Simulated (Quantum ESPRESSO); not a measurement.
# PbF2 (Fluorocronite): zone-centre phonons, part 3 of 4

Which modes does PbF2 (Fluorocronite) have at the zone centre?

Quantum ESPRESSO 7.5; DFT LDA, scalar-relativistic, plane waves, PseudoDojo norm-conserving pseudopotentials.

So far. Step 6 (Modes with the sum rule): The rule moves no optical mode by more than 0.1 cm⁻¹. Step 7 (The LO-TO splitting (1 0 0)): The field moves one mode, from 131 to 334 cm⁻¹; the others stay.

The database entry behind the starting cell differs from later determinations by our own check (0.1 to 0.3 % short, probably kX units), so it need not match the best structure at ambient conditions.

**9. Linear response at Γ, volume × 0.94**

It starts from a fresh copy of the ground state of step 8.

Contents of ph.in:

```
phonons
 &inputph
    prefix='x',
    outdir='./tmp',
    fildyn='s.dyn',
    tr2_ph=1.0d-18,
    epsil=.true.,
 /
0.000000000000 0.000000000000 0.000000000000
```

Command:

```console
$ OMP_NUM_THREADS=1 mpirun -n 4 ph.x -nk 4 -in ph.in > ph.out
```

Log:

```text
[banners, grids, parts of the stress and lines that vanish by symmetry left out]
[banner, memory and clock lines left out]
Program PHONON v.7.5

     ./tmp/x.save/

     IMPORTANT: XC functional enforced from input :
     Exchange-correlation= PW
                           (   1   4   0   0   0   0   0)
     Any further DFT definition will be discarded
     Please, verify this is what you really want

     G-vector sticks info

     Reading collected, re-writing distributed wavefunctions in ./tmp/

     Number and degeneracy of irreps per q-point
       N         xq(1)         xq(2)         xq(3)   N irreps
       1   0.000000000   0.000000000   0.000000000       3
        3   3   3

     Calculation of q =    0.0000000   0.0000000   0.0000000

     phonons

     bravais-lattice index     =            2
     lattice parameter (alat)  =      10.7573  a.u.
     unit-cell volume          =     311.2042 (a.u.)^3
     number of atoms/cell      =            3
     number of atomic types    =            2
     kinetic-energy cut-off    =      92.0000  Ry
     charge density cut-off    =     368.0000  Ry
     convergence threshold     =      1.0E-18
     beta                      =       0.7000
     number of iterations used =            4
     Exchange-correlation= PW
                           (   1   4   0   0   0   0   0)

     celldm(1)=   10.75726  celldm(2)=    0.00000  celldm(3)=    0.00000
     celldm(4)=    0.00000  celldm(5)=    0.00000  celldm(6)=    0.00000

     crystal axes: (cart. coord. in units of alat)
               a(1) = ( -0.5000  0.0000  0.5000 )
               a(2) = (  0.0000  0.5000  0.5000 )
               a(3) = ( -0.5000  0.5000  0.0000 )

     reciprocal axes: (cart. coord. in units 2 pi/alat)
               b(1) = ( -1.0000 -1.0000  1.0000 )
               b(2) = (  1.0000  1.0000  1.0000 )
               b(3) = ( -1.0000  1.0000 -1.0000 )

     Atoms inside the unit cell:

     Cartesian axes

     site n.  atom      mass           positions (alat units)
        1  Pb    207.2000   tau(    1) = (    0.00000    0.00000    0.00000  )
        2  F      18.9984   tau(    2) = (   -0.75000    0.75000    0.75000  )
        3  F      18.9984   tau(    3) = (   -0.25000    0.25000    0.25000  )

     Computing dynamical matrix for
                    q = (   0.0000000   0.0000000   0.0000000 )

     49 Sym.Ops. (with q -> -q+G )

     G cutoff = 1078.6778  (  37117 G-vectors)     FFT grid: ( 48, 48, 48)
     number of k points=    29
                       cart. coord. in units 2pi/alat
        k(    1) = (   0.0000000   0.0000000   0.0000000), wk =   0.0039062
        k(    2) = (  -0.1250000   0.1250000  -0.1250000), wk =   0.0312500
        k(    3) = (  -0.2500000   0.2500000  -0.2500000), wk =   0.0312500
        [... further k-points left out ...]

     PseudoPot. # 1 for Pb read from file:
     ./pseudo/Pb.upf
     Pseudo is Norm-conserving + core correction, Zval = 14.0
     Using radial grid of 1638 points,  6 beta functions with:
                l(1) =   0
                l(2) =   0
                l(3) =   1
                l(4) =   1
                l(5) =   2
                l(6) =   2

     PseudoPot. # 2 for F  read from file:
     ./pseudo/F.upf
     Pseudo is Norm-conserving + core correction, Zval =  7.0
     Using radial grid of  824 points,  5 beta functions with:
                l(1) =   0
                l(2) =   0
                l(3) =   1
                l(4) =   1
                l(5) =   2

     Mode symmetry, O_h (m-3m)  point group:

     Electric field:
     Dielectric constant
     Born effective charges as d Force / d E

     Atomic displacements:
     There are    3 irreducible representations

     Representation     1      3 modes -  To be done

     Representation     2      3 modes -  To be done

     Representation     3      3 modes -  To be done

     Alpha used in Ewald sum =   2.8000

     Electric Fields Calculation

      iter #   1   av.it.:   7.3
      thresh= 1.000E-02 alpha_mix =  0.700 |ddv_scf|^2 =  1.096E-07

      iter #   2   av.it.:  13.9
      thresh= 3.310E-05 alpha_mix =  0.700 |ddv_scf|^2 =  6.239E-08

      iter #   3   av.it.:  13.1
      thresh= 2.498E-05 alpha_mix =  0.700 |ddv_scf|^2 =  7.396E-11

      iter #   4   av.it.:  13.9
      thresh= 8.600E-07 alpha_mix =  0.700 |ddv_scf|^2 =  5.554E-13

      iter #   5   av.it.:  13.8
      thresh= 7.452E-08 alpha_mix =  0.700 |ddv_scf|^2 =  2.764E-14

      iter #   6   av.it.:  13.5
      thresh= 1.662E-08 alpha_mix =  0.700 |ddv_scf|^2 =  7.005E-17

      iter #   7   av.it.:  14.0
      thresh= 8.370E-10 alpha_mix =  0.700 |ddv_scf|^2 =  1.718E-18

      iter #   8   av.it.:  14.2
      thresh= 1.311E-10 alpha_mix =  0.700 |ddv_scf|^2 =  9.723E-21

     End of electric fields calculation

          Dielectric constant in cartesian axis

          (       3.514476086       0.000000000       0.000000000 )
          (       0.000000000       3.514476086      -0.000000000 )
          (       0.000000000      -0.000000000       3.514476086 )

          Effective charges (d Force / dE) in cartesian axis without acoustic sum rule applied (asr)

           atom    1  Pb    Mean Z*:        3.28397
      Ex  (        3.28397       -0.00000       -0.00000 )
      Ey  (       -0.00000        3.28397        0.00000 )
      Ez  (       -0.00000        0.00000        3.28397 )
           atom    2  F     Mean Z*:       -1.64186
      Ex  (       -1.64186        0.00000        0.00000 )
      Ey  (        0.00000       -1.64186       -0.00000 )
      Ez  (        0.00000       -0.00000       -1.64186 )
           atom    3  F     Mean Z*:       -1.64186
      Ex  (       -1.64186        0.00000        0.00000 )
      Ey  (        0.00000       -1.64186       -0.00000 )
      Ez  (        0.00000       -0.00000       -1.64186 )

          Effective charges Sum: Mean:        0.00025
              0.00025       -0.00000       -0.00000
             -0.00000        0.00025       -0.00000
              0.00000        0.00000        0.00025

          Effective charges (d Force / dE) in cartesian axis with asr applied:
           atom    1  Pb    Mean Z*:        3.28389
      E*x (        3.28389       -0.00000       -0.00000 )
      E*y (       -0.00000        3.28389        0.00000 )
      E*z (       -0.00000        0.00000        3.28389 )
           atom    2  F     Mean Z*:       -1.64195
      E*x (       -1.64195        0.00000        0.00000 )
      E*y (        0.00000       -1.64195       -0.00000 )
      E*z (        0.00000       -0.00000       -1.64195 )
           atom    3  F     Mean Z*:       -1.64195
      E*x (       -1.64195        0.00000        0.00000 )
      E*y (        0.00000       -1.64195       -0.00000 )
      E*z (        0.00000       -0.00000       -1.64195 )

     Representation #   1 modes #   1   2   3

     Self-consistent Calculation

      iter #   1   av.it.:   7.8
      thresh= 1.000E-02 alpha_mix =  0.700 |ddv_scf|^2 =  6.781E-07

      iter #   2   av.it.:  13.6
      thresh= 8.235E-05 alpha_mix =  0.700 |ddv_scf|^2 =  8.755E-09

      iter #   3   av.it.:  13.7
      thresh= 9.357E-06 alpha_mix =  0.700 |ddv_scf|^2 =  2.928E-11

      iter #   4   av.it.:  14.2
      thresh= 5.411E-07 alpha_mix =  0.700 |ddv_scf|^2 =  1.124E-13

      iter #   5   av.it.:  14.1
      thresh= 3.353E-08 alpha_mix =  0.700 |ddv_scf|^2 =  6.553E-16

      iter #   6   av.it.:  14.0
      thresh= 2.560E-09 alpha_mix =  0.700 |ddv_scf|^2 =  9.619E-18

[...]
End of self-consistent calculation

     Convergence has been achieved

     Representation #   2 modes #   4   5   6

     Self-consistent Calculation

[...]
End of self-consistent calculation

     Convergence has been achieved

     Representation #   3 modes #   7   8   9

     Self-consistent Calculation

      iter #   1   av.it.:   8.4
      thresh= 1.000E-02 alpha_mix =  0.700 |ddv_scf|^2 =  1.668E-06

      iter #   2   av.it.:  14.3
      thresh= 1.292E-04 alpha_mix =  0.700 |ddv_scf|^2 =  9.751E-07

      iter #   3   av.it.:  13.5
      thresh= 9.875E-05 alpha_mix =  0.700 |ddv_scf|^2 =  5.438E-10

      iter #   4   av.it.:  13.7
      thresh= 2.332E-06 alpha_mix =  0.700 |ddv_scf|^2 =  7.414E-12

      iter #   5   av.it.:  13.7
      thresh= 2.723E-07 alpha_mix =  0.700 |ddv_scf|^2 =  5.350E-14

      iter #   6   av.it.:  14.0
      thresh= 2.313E-08 alpha_mix =  0.700 |ddv_scf|^2 =  2.639E-16

      iter #   7   av.it.:  13.6
      thresh= 1.625E-09 alpha_mix =  0.700 |ddv_scf|^2 =  9.505E-19

     End of self-consistent calculation

     Convergence has been achieved

     Number of q in the star =    1
     List of q in the star:
          1   0.000000000   0.000000000   0.000000000

          Dielectric constant in cartesian axis

          (       3.514476086       0.000000000       0.000000000 )
          (       0.000000000       3.514476086      -0.000000000 )
          (       0.000000000      -0.000000000       3.514476086 )

          Effective charges (d Force / dE) in cartesian axis without acoustic sum rule applied (asr)

           atom    1  Pb    Mean Z*:        3.28397
      Ex  (        3.28397       -0.00000       -0.00000 )
      Ey  (       -0.00000        3.28397        0.00000 )
      Ez  (       -0.00000        0.00000        3.28397 )
           atom    2  F     Mean Z*:       -1.64186
      Ex  (       -1.64186        0.00000        0.00000 )
      Ey  (        0.00000       -1.64186       -0.00000 )
      Ez  (        0.00000       -0.00000       -1.64186 )
           atom    3  F     Mean Z*:       -1.64186
      Ex  (       -1.64186        0.00000        0.00000 )
      Ey  (        0.00000       -1.64186       -0.00000 )
      Ez  (        0.00000       -0.00000       -1.64186 )

          Effective charges Sum: Mean:        0.00025
              0.00025       -0.00000       -0.00000
             -0.00000        0.00025       -0.00000
              0.00000        0.00000        0.00025

          Effective charges (d Force / dE) in cartesian axis with asr applied:
           atom    1  Pb    Mean Z*:        3.28389
      E*x (        3.28389       -0.00000       -0.00000 )
      E*y (       -0.00000        3.28389        0.00000 )
      E*z (       -0.00000        0.00000        3.28389 )
           atom    2  F     Mean Z*:       -1.64195
      E*x (       -1.64195        0.00000        0.00000 )
      E*y (        0.00000       -1.64195       -0.00000 )
      E*z (        0.00000       -0.00000       -1.64195 )
           atom    3  F     Mean Z*:       -1.64195
      E*x (       -1.64195        0.00000        0.00000 )
      E*y (        0.00000       -1.64195       -0.00000 )
      E*z (        0.00000       -0.00000       -1.64195 )

     Diagonalizing the dynamical matrix

     q = (    0.000000000   0.000000000   0.000000000 )

 **************************************************************************
     freq (    1) =       0.019771 [THz] =       0.659492 [cm-1]
     freq (    2) =       0.019771 [THz] =       0.659492 [cm-1]
     freq (    3) =       0.019771 [THz] =       0.659492 [cm-1]
     freq (    4) =       5.010247 [THz] =     167.123837 [cm-1]
     freq (    5) =       5.010247 [THz] =     167.123837 [cm-1]
     freq (    6) =       5.010247 [THz] =     167.123837 [cm-1]
     freq (    7) =       8.744310 [THz] =     291.678790 [cm-1]
     freq (    8) =       8.744310 [THz] =     291.678790 [cm-1]
     freq (    9) =       8.744310 [THz] =     291.678790 [cm-1]
 **************************************************************************

     Mode symmetry, O_h (m-3m)  point group:

     freq (   1-   3) =          0.7  [cm-1]   --> T_1u G_15  G_4- I
     freq (   4-   6) =        167.1  [cm-1]   --> T_1u G_15  G_4- I
     freq (   7-   9) =        291.7  [cm-1]   --> T_2g G_25' G_5+ R
```

It took 5.9 min on 4 MPI ranks of Intel Xeon Platinum 8259CL at 2.50GHz (Skylake/Cascade Lake), shared host.

This step gave:

| Quantity | Value |
| --- | --- |
| miss of the charge sum rule | 2.50e-4 e |
| largest acoustic frequency at the zone centre before the sum rule | 0.66 cm⁻¹ |
| highest optical zone-centre mode (no LO-TO term) | 291.7 cm⁻¹ |
| lowest optical zone-centre mode | 167.1 cm⁻¹ |
| mean high-frequency dielectric constant | 3.514 |
| largest Born charge in size (third of the trace) | 3.284 e |

Born charge (rows field, columns displacement), before the sum rule (e), principal values of the symmetric part by kind of site:

```csv
atom,atoms with these values,low,middle,high,mean
Pb1,1,3.28,3.28,3.28,3.28
F2,2,-1.64,-1.64,-1.64,-1.64
```

In full for Pb1:

```
3.28 0.00 0.00
0.00 3.28 0.00
0.00 0.00 3.28
```

High-frequency dielectric tensor:

```
3.51 0.00 0.00
0.00 3.51 0.00
0.00 0.00 3.51
```

The highest optical mode without the LO-TO term lies at 291.7 cm⁻¹, and the lowest at 167.1 cm⁻¹.

**10. Self-consistent run for the response, volume × 0.97**

Contents of scf.in:

```
 &control
    calculation='scf',
    prefix='x',
    outdir='./tmp',
    pseudo_dir='./pseudo',
    tprnfor=.true.,
    tstress=.true.,
 /
 &system
    ibrav=2,
    celldm(1)=10.87050664,
    nat=3,
    ntyp=2,
    ecutwfc=92.0,
    occupations='fixed',
    nbnd=16,
 /
 &electrons
    conv_thr=1.0d-12,
    mixing_beta=0.7,
    electron_maxstep=100,
 /
ATOMIC_SPECIES
 Pb    207.2000  Pb.upf
 F      18.9984  F.upf
ATOMIC_POSITIONS crystal
 Pb     0.000000000   0.000000000   0.000000000
 F      0.750000000   0.750000000   0.750000000
 F      0.250000000   0.250000000   0.250000000
K_POINTS automatic
 8 8 8 0 0 0
```

Command:

```console
$ OMP_NUM_THREADS=1 mpirun -n 4 pw.x -nk 4 -in scf.in > scf.out
```

Log:

```text
[banners, grids, parts of the stress and lines that vanish by symmetry left out]
[banner, memory and clock lines left out]
Program PWSCF v.7.5

[...]
kinetic-energy cutoff     =      92.0000  Ry
     charge density cutoff     =     368.0000  Ry
     scf convergence threshold =      1.0E-12
[...]
Exchange-correlation= SLA  PW   NOGX NOGC
                           (   1   4   0   0   0   0   0)
[...]
48 Sym. Ops., with inversion, found
[...]
number of k points=    29
[...]
End of self-consistent calculation
[...]
highest occupied, lowest unoccupied level (ev):     6.3001   10.5391
!    total energy              =    -239.00053564 Ry
[...]
convergence has been achieved in  13 iterations
[...]
atom    1 type  1   force =    -0.00000000   -0.00000000   -0.00000000
     atom    2 type  2   force =     0.00000000   -0.00000000   -0.00000000
     atom    3 type  2   force =    -0.00000000    0.00000000    0.00000000
     Total force =     0.000000     Total SCF correction =     0.000000
[...]
total   stress  (Ry/bohr**3)                   (kbar)     P=       28.80
[...]
XML data file, charge density, pseudopotentials, collected wavefunctions
```

It took 15 s on 4 MPI ranks.

This step gave:

```yaml
volume_per_atom: 15.86 Å³
pressure: 2.880 GPa
gap_on_the_k_mesh: 4.239 eV
```

**11. Linear response at Γ, volume × 0.97**

It starts from a fresh copy of the ground state of step 10.

ph.in is that of step 9.

Command:

```console
$ OMP_NUM_THREADS=1 mpirun -n 4 ph.x -nk 4 -in ph.in > ph.out
```

Log:

```text
[banners, grids, parts of the stress and lines that vanish by symmetry left out]
[banner, memory and clock lines left out]
Program PHONON v.7.5

[...]
Exchange-correlation= PW
                           (   1   4   0   0   0   0   0)
[...]
kinetic-energy cut-off    =      92.0000  Ry
     charge density cut-off    =     368.0000  Ry
     convergence threshold     =      1.0E-18
[...]
Exchange-correlation= PW
                           (   1   4   0   0   0   0   0)
[...]
q = (   0.0000000   0.0000000   0.0000000 )
     49 Sym.Ops. (with q -> -q+G )
     G cutoff = 1101.5080  (  38421 G-vectors)     FFT grid: ( 48, 48, 48)
     number of k points=    29
[...]
Mode symmetry, O_h (m-3m)  point group:
[...]
Dielectric constant
[...]
End of electric fields calculation
          Dielectric constant in cartesian axis
          (       3.477912925       0.000000000       0.000000000 )
[...]
Effective charges Sum: Mean:        0.00025
[...]
Effective charges (d Force / dE) in cartesian axis with asr applied:
           atom    1  Pb    Mean Z*:        3.25392
[...]
atom    2  F     Mean Z*:       -1.62696
[...]
atom    3  F     Mean Z*:       -1.62696
[...]
q = (    0.000000000   0.000000000   0.000000000 )
[...]
freq (    1) =       0.012503 [THz] =       0.417050 [cm-1]
     freq (    2) =       0.012503 [THz] =       0.417050 [cm-1]
     freq (    3) =       0.012503 [THz] =       0.417050 [cm-1]
     freq (    4) =       4.472504 [THz] =     149.186683 [cm-1]
     freq (    5) =       4.472504 [THz] =     149.186683 [cm-1]
     freq (    6) =       4.472504 [THz] =     149.186683 [cm-1]
     freq (    7) =       8.282332 [THz] =     276.268854 [cm-1]
     freq (    8) =       8.282332 [THz] =     276.268854 [cm-1]
     freq (    9) =       8.282332 [THz] =     276.268854 [cm-1]
[...]
Mode symmetry, O_h (m-3m)  point group:
     freq (   1-   3) =          0.4  [cm-1]   --> T_1u G_15  G_4- I
     freq (   4-   6) =        149.2  [cm-1]   --> T_1u G_15  G_4- I
     freq (   7-   9) =        276.3  [cm-1]   --> T_2g G_25' G_5+ R
```

It took 5.9 min on 4 MPI ranks; 24 min of CPU time.

Read from the output:

| Property | Result |
| --- | --- |
| largest acoustic frequency at the zone centre before the sum rule | 0.42 cm⁻¹ |
| highest optical zone-centre mode (no LO-TO term) | 276.3 cm⁻¹ |
| lowest optical zone-centre mode | 149.2 cm⁻¹ |
| mean high-frequency dielectric constant | 3.478 |
| largest Born charge in size (third of the trace) | 3.254 e |

Born charge (rows field, columns displacement), before the sum rule (e), principal values of the symmetric part by kind of site:

```csv
atom,atoms with these values,low,middle,high,mean
Pb1,1,3.25,3.25,3.25,3.25
F2,2,-1.63,-1.63,-1.63,-1.63
```

In full for Pb1:

```
3.25 0.00 0.00
0.00 3.25 0.00
0.00 0.00 3.25
```

The highest optical mode without the LO-TO term lies at 276.3 cm⁻¹, -15.4 from the run before, and the lowest at 149.2 cm⁻¹.

**12. Self-consistent run for the response, volume × 1.03**

scf.in: that of step 10 with these lines changed.

```diff
@@ -10,3 +10,3 @@
     ibrav=2,
-    celldm(1)=10.87050664,
+    celldm(1)=11.09017202,
     nat=3,
```

Command:

```console
$ OMP_NUM_THREADS=1 mpirun -n 4 pw.x -nk 4 -in scf.in > scf.out
```

Log:

```text
[banners, grids, parts of the stress and lines that vanish by symmetry left out]
[banner, memory and clock lines left out]
Program PWSCF v.7.5

[...]
kinetic-energy cutoff     =      92.0000  Ry
     charge density cutoff     =     368.0000  Ry
     scf convergence threshold =      1.0E-12
[...]
Exchange-correlation= SLA  PW   NOGX NOGC
                           (   1   4   0   0   0   0   0)
[...]
48 Sym. Ops., with inversion, found
[...]
number of k points=    29
[...]
End of self-consistent calculation
[...]
highest occupied, lowest unoccupied level (ev):     5.2777    9.5401
!    total energy              =    -239.00064630 Ry
[...]
convergence has been achieved in  13 iterations
[...]
atom    1 type  1   force =     0.00000000    0.00000000   -0.00000000
     atom    2 type  2   force =    -0.00000000    0.00000000   -0.00000000
     atom    3 type  2   force =     0.00000000   -0.00000000    0.00000000
     Total force =     0.000000     Total SCF correction =     0.000000
[...]
total   stress  (Ry/bohr**3)                   (kbar)     P=      -24.26
[...]
XML data file, charge density, pseudopotentials, collected wavefunctions
```

The job ended after 16 s (4 MPI ranks).

Read from the output:

```
volume per atom   : 16.84 Å³
pressure          : -2.426 GPa
gap on the k-mesh : 4.262 eV
```

[end of part 3 of 4]

[Host names and launcher messages were left out of these logs when they were recorded.]

[Logs are printed without paths, hosts, clocks, repeated set-up lines and the standing remarks that a program may print on its own settings, such as how far it seeks lower states.]

[Hosts, paths, dates, database ids (printed as entryN), source tags and the programs' standing remarks are cut or masked in the printed files.]
